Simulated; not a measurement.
# Stack of 1T-SrBr2 under Bi2Se3 quintuple layer, upper layer turned by 180° in a perpendicular field

What dipole does a perpendicular field induce in the stack of 1T-SrBr2 under Bi2Se3 quintuple layer, upper layer turned by 180°, and does the gap follow? A positive field points along +c.

Main program and level: unnamed code; plane-wave DFT, PBE-D3(BJ), built-in PAW, in the first sound run; inputs show where later runs differ.

This is a report of a sequence of runs, with most program output left out.

**1. Set-up**

The cell holds 8 atoms: 2 Br, 1 Sr, 3 Se and 2 Bi. Cell: a = 4.224 Å, b = 4.224 Å, c = 59.036 Å, α = 90.0°, β = 90.0°, γ = 120.0°. Regions: layer 1: 1T-SrBr2, 3 atoms (2 Br and 1 Sr); layer 2: Bi2Se3 quintuple layer, 5 atoms (3 Se and 2 Bi). Vacuum lies along c.

**2. Relaxing the slab**

The starting cell is a guess, so the in-plane lattice and the atoms are relaxed first, with the slab cut off from its images along the normal.

Input file input.yaml:

```yaml
crystal:
  lattice:
    - [4.2241325, 0.0, 0.0]
    - [-2.11206625, 3.658206054, 0.0]
    - [0.0, 0.0, 59.0356384248]
  atoms:
    - { symbol: Br, position: [0.6666666667, 0.3333333333, 0.3811257166] }
    - { symbol: Sr, position: [0.0, 0.0, 0.4123410852] }
    - { symbol: Br, position: [0.3333333333, 0.6666666667, 0.4435564537] }
    - { symbol: Se, position: [0.0, 0.0, 0.4969140541] }
    - { symbol: Bi, position: [0.6666666667, 0.3333333333, 0.5248632733] }
    - { symbol: Se, position: [0.3333333333, 0.6666666667, 0.5578941687] }
    - { symbol: Bi, position: [0.0, 0.0, 0.5909250642] }
    - { symbol: Se, position: [0.6666666667, 0.3333333333, 0.6188742834] }
  periodic: [true, true, false]
kpoints:
  mp_grid: { grid: [12, 12, 1] }
hamiltonian:
  xc: pbe
  dispersion: d3bj
scf:
  occupations: { method: fermi_dirac, width: 0.05 }
  convergence: { dr2_threshold: 1.0e-09 }
relax:
  f_tol: 0.004
  max_steps: 90
  cell: {}
output:
  write_potential: true
  write_density: true
  volumetric_format: npy
```

The run is started by

```sh
dft run input.yaml --threads 4 --pin off --max-ram 12288MiB --backend cpu --events-out ev --progress --plain --runs-dir out
```

Wall time 4 min (4 threads of Intel Xeon Platinum 8488C (Sapphire Rapids), shared host); peak memory 2.1 GiB; 16 min of CPU time.

Step by step:

```tsv
step	energy less that of the first step (eV)	largest force component (eV/Å)	volume (Å³)
1	0.0000	0.7422	912.26
2	-0.1038	0.5146	906.86
3	-0.1531	0.0416	909.67
4	-0.1555	0.0547	910.58
5	-0.1569	0.0158	912.81
6	-0.1570	0.0022	913.31
7	-0.1570	0.0005	913.71
8*	-0.1571	0.0005	913.71
```

Relaxation steps marked * repeat the geometry before them on a plane-wave basis chosen anew for their cell, so energy and pressure can jump there.

The run keeps the 6 symmetry operations that it works with, so distortions that break them were not tested.

```tsv
cell as run	before	after	change
a (Å)	4.224	4.227	+0.1 %
b (Å)	4.224	4.227	+0.1 %
```

The atoms that moved most (Å, along periodic axes as changes of fractional coordinates times the final cell, across vacuum about the mean position):

```tsv
atom	dx	dy	dz	length
Br1	0.000	0.000	0.409	0.409
Se8	0.000	0.000	-0.367	0.367
Sr2	0.000	0.000	0.315	0.315
Bi7	0.000	0.000	-0.244	0.244
Br3	0.000	0.000	0.211	0.211
Se6	0.000	0.000	-0.189	0.189
Bi5	0.000	0.000	-0.133	0.133
```

The lattice constant a goes from 4.224 to 4.227 Å.

**3. Single point, field 0, start network**

A sawtooth potential applies the field, turning back in the middle of the vacuum. With the dipole correction the typed value is the field outside the slab. The induced dipole is small, so the SCF threshold is tight.

The cell differs from the one that the last finished run ended in (c 59.036 → 31.260 Å).

Input file input.yaml:

```yaml
crystal:
  lattice:
    - [4.2274875507, 0.0, 0.0]
    - [-2.1137437754, 3.6611116131, 0.0]
    - [0.0, 0.0, 31.2602578565]
  atoms:
    - { symbol: Br, position: [0.6666666667, 0.3333333333, 0.2879054946] }
    - { symbol: Sr, position: [0.0, 0.0, 0.343871913] }
    - { symbol: Br, position: [0.3333333333, 0.6666666667, 0.3994962735] }
    - { symbol: Se, position: [0.0, 0.0, 0.4934128648] }
    - { symbol: Bi, position: [0.6666666667, 0.3333333333, 0.5420467356] }
    - { symbol: Se, position: [0.3333333333, 0.6666666667, 0.6026142494] }
    - { symbol: Bi, position: [0.0, 0.0, 0.6632437781] }
    - { symbol: Se, position: [0.6666666667, 0.3333333333, 0.7120945054] }
kpoints:
  mp_grid: { grid: [12, 12, 1] }
  band_path:
    path: [[0, 0, 0], [0.5, 0, 0], [0.33333333, 0.33333333, 0], [0, 0, 0]]
    npoints: 16
hamiltonian:
  xc: pbe
  dispersion: d3bj
scf:
  occupations: { method: fermi_dirac, width: 0.05 }
  convergence: { dr2_threshold: 1.0e-10 }
efield:
  axis: 3
  dipole_correction: true
  ramp_position: 0.97
  ramp_width: 0.06
  amplitude: 0
output:
  dos: { projected: true, e_range: [-6, 5] }
  bader: true
  write_potential: true
  write_density: true
  volumetric_format: npy
  elf: true
```

The job ended after 45 s (4 threads; peak memory 1.6 GiB).

This step gave:

| Quantity | Value |
| --- | --- |
| dipole along the normal | -0.007108 e·Å |
| gap along the path | 0.7170 eV |
| smallest direct gap along the path | 1.046 eV |
| step between the vacuum levels | 0.08310 eV |
| ionisation energy, upper face | 6.055 eV |
| electron affinity, upper face | 5.338 eV |
| ionisation energy, lower face | 5.972 eV |
| gap, the smaller of path and mesh | 0.7155 eV |

Running mean over a fixed 2.7 Å (it still follows the layers) of the planar mean; the ramp of the sawtooth is left out. Table of electron's electrostatic potential energy less the Fermi level by z:

```tsv
z (Å)	electron's electrostatic potential energy less the Fermi level (eV)
3.5	5.53
4.0	5.53
4.5	5.53
5.0	5.53
5.5	5.53
6.0	5.51
6.5	5.42
7.0	4.94
7.5	3.32
8.0	1.17
8.5	-0.403
9.0	-2.23
9.5	-5.29
10.0	-6.95
10.5	-6.38
11.0	-6.40
11.5	-6.99
12.0	-5.34
12.5	-2.30
13.0	-0.604
13.5	0.391
14.0	1.43
14.5	1.65
15.0	0.306
15.5	-2.27
16.0	-4.85
16.5	-5.64
17.0	-5.59
17.5	-5.26
18.0	-4.26
18.5	-2.42
19.0	-1.94
19.5	-3.64
20.0	-5.00
20.5	-5.49
21.0	-5.61
21.5	-5.31
22.0	-3.27
22.5	-0.390
23.0	1.69
23.5	3.20
24.0	4.42
24.5	5.28
25.0	5.54
25.5	5.60
26.0	5.61
26.5	5.61
27.0	5.62
27.5	5.62
28.0	5.62
```

The density of states has structure finer than the step of the table below, so its rows give means over 0.25 eV, whole bins alone (the curve runs from -6 to 2.27 eV). Peaks (eV: height): -3.380: 15.2, -2.940: 21.0, -2.800: 17.1, -2.550: 19.7, -1.290: 17.5, -1.180: 13.8, -0.680: 15.2.

Density of states against energy, zero at the Fermi level of the run, which the smearing sets inside the gap; means over each step:

energy (eV), density of states (states/eV a cell) and a bar:
```
    -5.25        0.0 
    -5.00        0.1 
    -4.75        2.1 ####
    -4.50        1.8 ###
    -4.25        2.0 ####
    -4.00        3.3 ######
    -3.75        7.2 ##############
    -3.50        8.9 #################
    -3.25       10.2 ####################
    -3.00       12.2 ########################
    -2.75       13.2 ##########################
    -2.50       15.3 ##############################
    -2.25        8.4 #################
    -2.00        5.0 ##########
    -1.75        2.6 #####
    -1.50        2.8 ######
    -1.25        9.2 ##################
    -1.00        4.1 ########
    -0.75        7.3 ##############
    -0.50        4.2 ########
    -0.25        0.0 
     0.00        0.0 
     0.25        0.0 
     0.50        0.1 
     0.75        0.2 
     1.00        0.4 #
     1.25        1.7 ###
     1.50        2.7 #####
     1.75        2.6 #####
     2.00        3.9 ########
```

Projected DOS per atom over height of the atomic layer and energy from the Fermi level. Layers: Br Sr Br Se Bi Se Bi Se from below.

Ten even steps from '0' (0.00 states/eV) to '9' (5.22 states/eV), each cell a mean:
```
00012021
00001010
00001010
00000000
00000000
00000000
00000000
00020202
00020202
00030403
00010001
10121112
80621112
90811111
50511211
30411111
10101100
00000100
00000100
00000000
00000000
00000000
```
Columns: height of the atomic layer (Å) from 9 to 22.3 (not evenly spaced); rows upwards: energy from the Fermi level (eV) from -5.96 to 2.23.

Electronic bands along the path, in eV, zero at the Fermi level of the run, which the smearing sets inside the gap:

```tsv
point	band 48	band 49	band 50	band 51	band 52	band 53	band 54	band 55
Γ	-1.16	-1.16	-0.99	-0.77	0.28	1.61	1.61	2.06
halfway	-1.42	-1.27	-1.10	-0.46	1.23	2.24	2.32	2.80
M	-1.99	-1.25	-1.21	-0.91	1.27	2.45	2.58	2.89
halfway	-2.39	-1.30	-1.00	-0.64	2.04	2.10	2.78	3.28
K	-2.38	-1.52	-0.70	-0.70	2.17	2.71	2.71	4.06
halfway	-1.82	-1.14	-0.72	-0.58	1.63	2.07	2.46	2.84
Γ	-1.16	-1.16	-0.99	-0.77	0.28	1.61	1.61	2.06
```

ELF in the ca plane at fractional y = 0.333, with atoms of Br and Bi and Se within 0.2 Å of it. It is the smooth field of the valence electrons, not physical close to the nuclei.

Ten even steps from '0' (0.00) to '9' (0.89), each cell a mean:
```
00000000000000125789986200014543100234433343
00000000000000247999999620001110000011234445
00000000000001358983269851000000000001244113
00000000000001368970039862000000000001343122
00000000000001258994379851000000000001244213
00000000000000247999998620001221000012234445
00000000000000124789985100014553100244433333
00000000000000001245531011026776200367653211
00000000000000000000000122126887301477764211
00000000000000000000000122126887301477764211
00000000000000001356641010026776200366653221
```
Columns run along c (16.0 Å, from fractional 0.06 to 0.57 of the cell), rows up along a (4.2 Å). Atoms in or near the plane, at fractional coordinates: Br at (0.29, 0.67), Bi at (0.54, 0.67).

Valence density in the ca plane at fractional y = 0.333, with atoms of Br and Bi and Se within 0.2 Å of it. It is the smooth field of the valence electrons, not physical close to the nuclei.

Ten steps, logarithmic in the rise over the least value, from '0' (0 e/Å³) to '9' (32 e/Å³), each cell a mean:
```
01111000000000000000001111100000000011111000
22322100000000000000012343210000000012332100
23233100000000000000013565410000000124785210
32123200000000000000014666420000000125997310
23233100000000000000013565310000000113675210
12222100000000000000012343210000000012332100
01111000000000000000001111100000000011111000
00000000000110000000110000000110001100000000
00000000001111000001110000001111111100000000
00000000001111000001110000001111111100000000
00000000000000000000110000000000000000000000
```
Columns run along c (16.0 Å, from fractional 0.26 to 0.77 of the cell), rows up along a (4.2 Å). Atoms in or near the plane, at fractional coordinates: Br at (0.29, 0.67), Bi at (0.54, 0.67), Se at (0.71, 0.67).

Electrostatic potential energy in the ca plane at fractional y = 0.333, with atoms of Br and Bi and Se within 0.2 Å of it. With pseudopotentials it is smooth inside the atoms' cores, unlike the true potential.

Values in eV, 6 rows by 16 columns, each cell a mean:
```
  6   6   0 -11   1   2   4   6   6   3 -10 -18   1   4   3   0
  6   6 -24 -58  -3   4   5   6   6   2 -40 -58  -4   5   4  -8
  6   6 -18 -50  -1   3   5   6   6   2 -33 -51  -3   5   4  -7
  6   6   3  -1   1   1   4   5   6   4  -3  -7   2   4   2   1
  6   6   6   4  -2  -2   1   4   5   2   3   3   2   1  -2  -1
  6   6   6   3  -1  -1   2   4   5   2   2   2   3   2  -1  -1
```
Columns run along c (16.0 Å, from fractional 0.19 to 0.70 of the cell; values clipped at the 3rd and 97th percentile), rows up along a (4.2 Å). Atoms in or near the plane, at fractional coordinates: Br at (0.29, 0.67), Bi at (0.54, 0.67).

The gap is 0.72 eV, with the valence edge 6.06 eV and the conduction edge 5.34 eV under the upper vacuum level. Spin-orbit coupling, left out in this run, matters for the bands of elements this heavy.

**4. Single point, field 0.1 V/Å**

Edit input.yaml of step 3 so:

```diff
@@ -28,8 +28,6 @@
   dipole_correction: true
-  ramp_position: 0.97
-  ramp_width: 0.06
-  amplitude: 0
+  ramp_position: 0.9648
+  ramp_width: 0.0704
+  amplitude: 0.1
 output:
-  dos: { projected: true, e_range: [-6, 5] }
-  bader: true
   write_potential: true
@@ -37,2 +35 @@
   volumetric_format: npy
-  elf: true
```

Elapsed: 35 s, on 4 threads; peak memory 1.4 GiB; 2.3 min of CPU time.

The dipole is 0.106 e·Å, 0.113 e·Å from its value without field, and the gap 0.715 eV.

**5. Atoms held, field -0.1 V/Å**

Edit input.yaml of step 4 so:

```diff
@@ -30,3 +30,3 @@
   ramp_width: 0.0704
-  amplitude: 0.1
+  amplitude: -0.1
 output:
```

It took 34 s on 4 threads; peak memory 1.4 GiB; 2.2 min of CPU time.

The dipole is -0.120 e·Å, -0.113 e·Å from its value without field, and the gap 0.716 eV.

**6. Single point, field 0.2 V/Å**

Edit input.yaml of step 5 so:

```diff
@@ -30,3 +30,3 @@
   ramp_width: 0.0704
-  amplitude: -0.1
+  amplitude: 0.2
 output:
```

Elapsed: 33 s, on 4 threads; peak memory 1.4 GiB.

The dipole is 0.218 e·Å, 0.225 e·Å from its value without field, and the gap 0.714 eV.

**7. Atoms held, field -0.2 V/Å**

Edit input.yaml of step 6 so:

```diff
@@ -30,3 +30,3 @@
   ramp_width: 0.0704
-  amplitude: 0.2
+  amplitude: -0.2
 output:
```

The job ended after 33 s (4 threads; peak memory 1.4 GiB).

The dipole is -0.233 e·Å, -0.225 e·Å from its value without field, and the gap 0.715 eV.

**8. Single point, field 0.35 V/Å**

Edit input.yaml of step 7 so:

```diff
@@ -28,6 +28,8 @@
   dipole_correction: true
-  ramp_position: 0.9648
-  ramp_width: 0.0704
-  amplitude: -0.2
+  ramp_position: 0.9461
+  ramp_width: 0.1079
+  amplitude: 0.35
 output:
+  dos: { projected: true, e_range: [-6, 5] }
+  bader: true
   write_potential: true
@@ -35 +37,2 @@
   volumetric_format: npy
+  elf: true
```

Elapsed: 42 s, on 4 threads; peak memory 1.6 GiB; 2.7 min of CPU time.

The dipole is 0.387 e·Å, 0.394 e·Å from its value without field, and the gap 0.711 eV.

**9. Response, atoms held**

This step: plane-wave DFT, PBE-D3(BJ), built-in PAW; response to a field along the normal, atoms held.

The dipoles give the slope, and the difference of two potentials shows where the field is screened.

Numbers from this step:

```
equivalent conductor thickness p/(ε₀AE) : 13.18 Å
distance between the outer atoms        : 13.26 Å
```

Table of dipole of the cell by applied field:

```tsv
applied field (V/Å)	dipole of the cell (e·Å)
-0.200	-0.233
-0.100	-0.120
0.000	-0.00711
0.100	0.106
0.200	0.218
0.350	0.387
```

Local field over the applied field, running mean. From the potentials at -0.1 and 0.1 V/Å; running mean over 2.5 Å. Table of local field over applied field by z:

```tsv
z (Å)	local field over applied field
5	0.998
6	0.979
7	0.851
8	0.552
9	0.289
10	0.249
11	0.262
12	0.237
13	0.321
14	0.373
15	0.248
16	0.0700
17	0.0329
18	0.0422
19	0.0429
20	0.0401
21	0.0350
22	0.112
23	0.404
24	0.745
25	0.948
26	0.993
27	0.999
```

Electrons, planar mean, per unit field. Induced electron density against z:

```tsv
z (Å)	induced electron density (e/Å³ per V/Å)
5	6.8e-6
6	8.6e-5
7	8.2e-4
8	0.00339
9	5.0e-4
10	-0.00125
11	4.7e-4
12	3.3e-4
13	-0.00177
14	4.0e-4
15	0.00180
16	6.6e-4
17	-4.6e-4
18	2.3e-4
19	-1.1e-4
20	-1.2e-4
21	6.8e-4
22	-8.4e-4
23	-0.00295
24	-0.00161
25	-2.5e-4
26	-2.9e-5
27	-2.8e-6
```

The smaller of the gaps on the path and on the k-mesh, counted as 0 under 0.03 eV. Table of gap by applied field:

```tsv
applied field (V/Å)	gap (eV)
-0.200	0.715
-0.100	0.716
0.000	0.716
0.100	0.715
0.200	0.714
0.350	0.711
```

By hand: between -0.1 and 0.1 V/Å the dipole changes by 0.2254 e·Å, a slope of 1.127 e·Å²/V. A perfect conductor of thickness t has p = ε₀AEt, so t = 180.95 × 1.127 / 15.477 = 13.18 Å (e/ε₀ = 180.95 V·Å, A in Å²).

The induced dipole is that of a conductor 13.18 Å thick.

**10. Field on, atoms free, field 0.1 V/Å**

This step: plane-wave DFT, PBE-D3(BJ), built-in PAW.

Now the atoms may follow the field. A weak field makes forces of meV/Å to tens of meV/Å, so the force tolerance is set well below the usual one.

Edit input.yaml of step 8 so:

```diff
@@ -16,5 +16,2 @@
   mp_grid: { grid: [12, 12, 1] }
-  band_path:
-    path: [[0, 0, 0], [0.5, 0, 0], [0.33333333, 0.33333333, 0], [0, 0, 0]]
-    npoints: 16
 hamiltonian:
@@ -28,8 +25,9 @@
   dipole_correction: true
-  ramp_position: 0.9461
-  ramp_width: 0.1079
-  amplitude: 0.35
+  ramp_position: 0.9648
+  ramp_width: 0.0704
+  amplitude: 0.1
+relax:
+  f_tol: 0.001
+  max_steps: 60
 output:
-  dos: { projected: true, e_range: [-6, 5] }
-  bader: true
   write_potential: true
@@ -37,2 +35 @@
   volumetric_format: npy
-  elf: true
```

Run time: 37 s. Hardware: 4 threads; peak memory 1.2 GiB; 2.4 min of CPU time.

Hardly anything moved in the relaxation; the energy changed by under 0.2 meV an atom.

This step gave:

* dipole along the normal: 0.1113 e·Å

The relaxation took 3 steps and lowered the energy by 2.9e-4 eV; the largest force on the free atoms ends at 1.5e-4 eV/Å.

The dipole is 0.111 e·Å, 0.118 e·Å from its value without field, and the gap on the mesh 0.716 eV.

**11. Relaxing in the field, field -0.1 V/Å**

The opposite sign, again from the field-free geometry; the difference of the two cancels what relaxes without a field.

Edit input.yaml of step 10 so:

```diff
@@ -27,3 +27,3 @@
   ramp_width: 0.0704
-  amplitude: 0.1
+  amplitude: -0.1
 relax:
```

Wall time 43 s (4 threads); peak memory 1.2 GiB; 2.7 min of CPU time.

Hardly anything moved in the relaxation; the energy changed by under 0.2 meV an atom.

This step gave:

| Property | Result |
| --- | --- |
| dipole along the normal | -0.1255 e·Å |

The relaxation took 3 steps and lowered the energy by 2.8e-4 eV; the largest force on the free atoms ends at 1.4e-4 eV/Å.

The dipole is -0.125 e·Å, -0.118 e·Å from its value without field, and the gap on the mesh 0.716 eV.

[end of part 1 of 2]

[Logs are printed without paths, hosts, clocks, repeated set-up lines and the standing remarks that a program may print on its own settings, such as how far it seeks lower states.]

[Hosts, paths, dates, database ids (printed as entryN), source tags and the programs' standing remarks are cut or masked in the printed files.]

[Maps of the electrostatic potential energy from the program leave out the sawtooth potential of an applied field or a dipole correction, so their vacuum need not be flat; planar profiles and work functions include it.]

[The density of states shown here was stored with 400 of the rows of the run's finer table, so its peaks can read low, often by over a quarter, or be missed, and its means over a window can be off by a tenth or more.]
